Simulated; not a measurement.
Entries from a set of simulations; values are calculated unless marked as measured.

```json
{"subject": "The 2H-VOSe monolayer between two gates", "lattice_ang": [[3.0088, 0.0, -0.0], [-1.5044, 2.6057, 0.0], [0.0, 0.0, 35.5945]], "atoms": [["Se", 0.3333, 0.6667, 0.4622], ["V", 0.0, 1.0, 0.5124], ["O", 0.3333, 0.6667, 0.5378]], "method": "plane-wave DFT, PBE-D3(BJ), built-in PAW (and 1 further level or step)", "program": "unnamed code", "settings_of_one_run": "cutoff 420 eV, 42×42×1 k-mesh, Fermi-Dirac occupations, smearing width 0.05 eV, collinear spin, 1 layers, stack 2H-VOSe monolayer, gates two, alike, added electrons 0, PAW set soft 2, distance from the layer to a gate 6 Å, starting moments -0.03 0.42 0.05 μB", "cost": "11 runs, 26 min in all on 4 threads of Arm Neoverse V1, shared host (the runs of this entry)", "notes": "The run is spin-polarised, with a total moment of 0.64 μB a cell (absolute 0.74). The program’s warnings: xc potential rough in thin density. Spin-orbit coupling is left out.", "results": {"gap_with_uncharged_gates": "none", "gate_voltage_at_6x1e13_holes_per_cm2": "-2.79 V", "gate_voltage_at_11x1e13_electrons_per_cm2": "+5.03 V", "total_capacitance_near_9x1e13_electrons_per_cm2": "3.53 µF/cm²"}}
```

[Logs are printed without paths, hosts, clocks, repeated set-up lines and the standing remarks that a program may print on its own settings, such as how far it seeks lower states.]

[Hosts, paths, dates, database ids (printed as entryN), source tags and the programs' standing remarks are cut or masked in the printed files.]

[Maps of the electrostatic potential energy from the program leave out the sawtooth potential of an applied field or a dipole correction, so their vacuum need not be flat; planar profiles and work functions include it.]
